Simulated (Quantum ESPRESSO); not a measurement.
# germanene, 2 layers, AB stacking, stepped through the field along the normal, part 2 of 4

Aim: how the results for germanene, 2 layers, AB stacking change with the field along the normal.

Quantum ESPRESSO 7.5; plane-wave DFT, PBE, GBRV ultrasoft pseudopotentials.

So far. Step 2 (Relaxing cell and ions of the reference):  The last row is no step: it is a fresh SCF in the final cell with a new plane-wave basis, +1 meV from the row before.

## Step 3: SCF with pw.x, 0 V/Å

The self-consistent run of this member.

Level of this step: plane-wave DFT, PBE, GBRV ultrasoft pseudopotentials (Quantum ESPRESSO 7.5).

File m0.scf.in:

```
&control
  prefix = 'm0.scf'
  outdir = './out'
  pseudo_dir = './pseudo'
  calculation = 'scf'
  tprnfor = .true.
  tefield = .true.
  dipfield = .true.
/
&system
  ibrav = 0
  nat = 4
  ntyp = 1
  ecutwfc = 40
  ecutrho = 200
  occupations = 'smearing'
  smearing = 'fd'
  degauss = 0.002
  edir = 3
  emaxpos = 0.97
  eopreg = 0.04
  eamp = 0.0
  nbnd = 34
/
&electrons
  conv_thr = 1e-09
  mixing_beta = 0.4
  electron_maxstep = 120
  mixing_mode = 'plain'
/
ATOMIC_SPECIES
  Ge  72.6300  ge_pbe_v1.4.uspp.F.UPF
CELL_PARAMETERS angstrom
  4.00615831900000 0.00000000000000 0.00000000000000
  -2.00307916000000 3.46943487600000 0.00000000000000
  0.00000000000000 0.00000000000000 21.58000000000000
ATOMIC_POSITIONS crystal
  Ge  0.666666666700 0.333333333300 0.400761814800
  Ge  0.333333333300 0.666666666700 0.434863778300
  Ge  0.000000000000 0.000000000000 0.565136221700
  Ge  0.666666666700 0.333333333300 0.599238185200
K_POINTS automatic
  6 6 1 0 0 0
```

Started as:

```console
$ OMP_NUM_THREADS=1 mpirun -n 4 pw.x -nk 2 -in m0.scf.in > m0.scf.out
```

The program printed:

```text
[banner, memory and clock lines left out]
Program PWSCF v.7.5 starts
[citation notice left out]

[...]
bravais-lattice index     =            0
     lattice parameter (alat)  =       7.5705  a.u.
     unit-cell volume          =    2024.1136 (a.u.)^3
     number of atoms/cell      =            4
     number of atomic types    =            1
     number of electrons       =        56.00
     number of Kohn-Sham states=           34
     kinetic-energy cutoff     =      40.0000  Ry
     charge density cutoff     =     200.0000  Ry
     scf convergence threshold =      1.0E-09
     mixing beta               =       0.4000
     number of iterations used =            8  plain     mixing
     Exchange-correlation=  SLA  PW   PBX  PBC
                           (   1   4   3   4   0   0   0)

[...]
PseudoPot. # 1 for Ge read from file:
     ./pseudo/ge_pbe_v1.4.uspp.F.UPF
     Pseudo is Ultrasoft + core correction, Zval = 14.0
     Generated by new atomic code, or converted to UPF format
     Using radial grid of  873 points,  6 beta functions with:
                l(1) =   0
                l(2) =   0
                l(3) =   1
                l(4) =   1
                l(5) =   2
                l(6) =   2
     Q(r) pseudized with  8 coefficients,  rinner =    1.400   1.400   1.400
                                                       1.400   1.400

     atomic species   valence    mass     pseudopotential
     Ge               14.00    72.63000     Ge( 1.00)

     No symmetry found

[...]
number of k points=    20  Fermi-Dirac smearing, width (Ry)=  0.0020
[...]
Dense  grid:    96603 G-vectors     FFT dimensions: (  36,  36, 192)

     Smooth grid:    69201 G-vectors     FFT dimensions: (  32,  32, 180)

     Initial potential from superposition of free atoms

     starting charge      55.9965, renormalised to      56.0000

     negative rho (up, down):  3.824E-04 0.000E+00

     Adding external electric field

     Computed dipole along edir(3) :
        Dipole               -0.0000 Ry au,         -0.0000 Debye
        Dipole field         -0.0000 Ry au,

        Potential amp.        0.0000 Ry
        Total length         39.1491 bohr

     Starting wfcs are   36 randomized atomic wfcs

     per-process dynamical memory:    52.9 Mb

     Self-consistent Calculation

     iteration #  1     ecut=    40.00 Ry     beta= 0.40
     Davidson diagonalization with overlap
     ethr =  1.00E-02,  avg # of iterations =  4.0

     Threshold (ethr) on eigenvalues was too large:
     Diagonalizing with lowered threshold

     Davidson diagonalization with overlap
     ethr =  1.27E-04,  avg # of iterations =  4.3

     negative rho (up, down):  1.864E-04 0.000E+00

     Adding external electric field

     Computed dipole along edir(3) :
        Dipole                0.0001 Ry au,          0.0002 Debye
        Dipole field          0.0000 Ry au,

        Potential amp.       -0.0000 Ry
        Total length         39.1491 bohr

     total energy              =    -854.45351857 Ry
     estimated scf accuracy    <       0.07767032 Ry

     iteration #  2     ecut=    40.00 Ry     beta= 0.40
[...]
negative rho (up, down):  7.210E-05 0.000E+00

[...]
Dipole               -0.0003 Ry au,         -0.0007 Debye
[...]
total energy              =    -854.45250552 Ry
     estimated scf accuracy    <       0.02747614 Ry

     iteration #  3     ecut=    40.00 Ry     beta= 0.40
[...]
negative rho (up, down):  9.949E-05 0.000E+00

[...]
Dipole                0.0015 Ry au,          0.0039 Debye
[...]
total energy              =    -854.45436528 Ry
     estimated scf accuracy    <       0.01347274 Ry

     iteration #  4     ecut=    40.00 Ry     beta= 0.40
[...]
negative rho (up, down):  1.018E-04 0.000E+00

[...]
Dipole               -0.0181 Ry au,         -0.0461 Debye
[...]
total energy              =    -854.45584104 Ry
     estimated scf accuracy    <       0.00035861 Ry

     iteration #  5     ecut=    40.00 Ry     beta= 0.40
[...]
negative rho (up, down):  7.271E-05 0.000E+00

[...]
Dipole                0.0010 Ry au,          0.0024 Debye
[...]
total energy              =    -854.45577572 Ry
     estimated scf accuracy    <       0.00197385 Ry

     iteration #  6     ecut=    40.00 Ry     beta= 0.40
[...]
negative rho (up, down):  6.927E-05 0.000E+00

[...]
Dipole                0.0001 Ry au,          0.0002 Debye
[...]
total energy              =    -854.45589315 Ry
     estimated scf accuracy    <       0.00001559 Ry

     iteration #  7     ecut=    40.00 Ry     beta= 0.40
[...]
negative rho (up, down):  7.091E-05 0.000E+00

[...]
Dipole               -0.0001 Ry au,         -0.0003 Debye
[...]
total energy              =    -854.45589540 Ry
     estimated scf accuracy    <       0.00000108 Ry

     iteration #  8     ecut=    40.00 Ry     beta= 0.40
[...]
negative rho (up, down):  7.328E-05 0.000E+00

[...]
Dipole                0.0000 Ry au,          0.0000 Debye
[...]
total energy              =    -854.45589568 Ry
     estimated scf accuracy    <       0.00000015 Ry

     iteration #  9     ecut=    40.00 Ry     beta= 0.40
[...]
negative rho (up, down):  7.542E-05 0.000E+00

[...]
Dipole                0.0000 Ry au,          0.0000 Debye
[...]
total energy              =    -854.45589573 Ry
     estimated scf accuracy    <       0.00000003 Ry

     iteration # 10     ecut=    40.00 Ry     beta= 0.40
[...]
negative rho (up, down):  7.693E-05 0.000E+00

[...]
Dipole               -0.0000 Ry au,         -0.0000 Debye
[...]
total energy              =    -854.45589572 Ry
     estimated scf accuracy    <          3.8E-09 Ry

     iteration # 11     ecut=    40.00 Ry     beta= 0.40
[...]
negative rho (up, down):  7.957E-05 0.000E+00

[...]
Dipole                0.0000 Ry au,          0.0001 Debye
[...]
End of self-consistent calculation

          k = 0.0000 0.0000 0.0000 (  8693 PWs)   bands (ev):

   -25.1583 -25.1583 -25.1567 -25.1567 -25.0972 -25.0972 -25.0965 -25.0965
   -25.0880 -25.0871 -25.0041 -25.0027 -24.9040 -24.9040 -24.9038 -24.9038
   -24.8742 -24.8742 -24.8707 -24.8707 -12.2465 -11.7494  -5.2141  -3.3631
    -1.0514  -1.0514  -1.0125  -1.0125  -0.0944   0.3478   1.3948   2.8818
     2.8818   3.1154

          k = 0.0000 0.1925 0.0000 (  8673 PWs)   bands (ev):

   -25.1656 -25.1653 -25.1638 -25.1637 -25.1081 -25.1070 -25.0845 -25.0839
   -25.0707 -25.0702 -24.9931 -24.9928 -24.9262 -24.9253 -24.9246 -24.9238
   -24.8630 -24.8600 -24.8545 -24.8518 -11.9326 -11.4458  -5.2562  -4.3114
    -3.1872  -1.9766  -1.7367  -1.4042   1.0990   1.3941   1.7008   2.7599
     3.5133   3.6929

[...]
the Fermi energy is    -0.8285 ev

!    total energy              =    -854.45589572 Ry
     estimated scf accuracy    <          2.7E-10 Ry
     smearing contrib. (-TS)   =      -0.00031131 Ry
     internal energy E=F+TS    =    -854.45558442 Ry

     The total energy is F=E-TS. E is the sum of the following terms:
     one-electron contribution =   -3230.73667190 Ry
     hartree contribution      =    1649.27347854 Ry
     xc contribution           =    -232.97499408 Ry
     ewald contribution        =     959.98260303 Ry
     electric field correction =       0.00000000 Ry

     convergence has been achieved in  11 iterations

     negative rho (up, down):  7.957E-05 0.000E+00

     Forces acting on atoms (cartesian axes, Ry/au):

     atom    1 type  1   force =     0.00000026    0.00000019   -0.00229897
     atom    2 type  1   force =     0.00000022    0.00000023   -0.00363089
     atom    3 type  1   force =    -0.00000015   -0.00000025    0.00363030
     atom    4 type  1   force =    -0.00000033   -0.00000017    0.00229956

     Total force =     0.006077     Total SCF correction =     0.000090

[...]
```

Run time: 29 s. Hardware: 4 MPI ranks of Arm Neoverse V1, shared host; peak memory 0.58 GiB; 1.9 min of CPU time.

Read from the output:

| Property | Result |
| --- | --- |
| free energy | -11625.4647 eV |
| energy at zero smearing | -11625.4626 eV |
| Fermi energy | -0.8285 eV |
| dipole along the normal | 2.08e-5 e·Å |
| valence top, on the run's zero | -0.8285 eV |
| conduction bottom, on the run's zero | -0.8285 eV |
| gap by band count | 6.67e-6 eV |

By band count these two levels touch or overlap: there is no gap, and they are no band edges.

## Step 4: Potential by pp.x, 0 V/Å

plot_num = 11 writes the bare and Hartree potential, from which vacuum levels or, in a crystal, the mean potential are read.

File m0.pot.in:

```
&inputpp
  prefix = 'm0.scf'
  outdir = './out'
  filplot = 'm0.pot.dat'
  plot_num = 11
/
```

Started as:

```console
$ OMP_NUM_THREADS=1 mpirun -n 4 pp.x -in m0.pot.in > m0.pot.out
```

The program printed:

```text
[banner, memory and clock lines left out]
Program POST-PROC v.7.5 starts

          URL

     ./out/m0.scf.save/

     IMPORTANT: XC functional enforced from input :
     Exchange-correlation= PBE
                           (   1   4   3   4   0   0   0)
     Any further DFT definition will be discarded
     Please, verify this is what you really want

     negative rho (up, down):  7.957E-05 0.000E+00

     Adding external electric field

     Computed dipole along edir(3) :
        Dipole                0.0000 Ry au,          0.0001 Debye
        Dipole field          0.0000 Ry au,

        Potential amp.       -0.0000 Ry
        Total length         39.1491 bohr

     Calling punch_plot, plot_num =  11

     Adding external electric field

     Computed dipole along edir(3) :
        Dipole                0.0000 Ry au,          0.0001 Debye
        Dipole field          0.0000 Ry au,

        Potential amp.       -0.0000 Ry
        Total length         39.1491 bohr

     Writing data to file  m0.pot.dat
     Message from routine chdens:
     namelist plot not found or invalid, exiting
```

It took 0.91 s on 4 MPI ranks; peak memory 0.11 GiB.

This step gave:

| Item | Value |
| --- | --- |
| work function of the upper face | 4.633 eV |
| slope of the potential above | 5.69e-5 eV/Å |
| upper vacuum line continued to the top atoms, over the Fermi level | 4.633 eV |
| work function of the lower face | 4.633 eV |
| slope of the potential below | -4.49e-5 eV/Å |
| lower vacuum line continued to the bottom atoms, over the Fermi level | 4.633 eV |

Electrostatic potential energy of an electron, with the sawtooth; zero at the Fermi level. The potential energy, planar mean by z:

z (Å), potential energy, planar mean (eV) and a bar from the least value:
```
        0        4.6 ##############################
        1        4.6 ##############################
        2        4.6 ##############################
        3        4.6 ##############################
        4        4.6 ##############################
        5        4.6 ##############################
        6        4.6 ##############################
        7        4.2 #############################
        8       -1.1 ###################
        9      -10.8 
       10       -1.6 ##################
       11        2.9 ###########################
       12       -6.4 #########
       13       -7.5 ######
       14        2.7 ##########################
       15        4.5 ##############################
       16        4.6 ##############################
       17        4.6 ##############################
       18        4.6 ##############################
       19        4.6 ##############################
       20        4.6 ##############################
       21        4.6 ##############################
```

[end of part 2 of 4]

[Logs are printed without paths, hosts, clocks, repeated set-up lines and the standing remarks that a program may print on its own settings, such as how far it seeks lower states.]

[Hosts, paths, dates, database ids (printed as entryN), source tags and the programs' standing remarks are cut or masked in the printed files.]

[Maps of the electrostatic potential energy from the unnamed code leave out the sawtooth potential of an applied field or a dipole correction, so their vacuum need not be flat; planar profiles and work functions include it.]
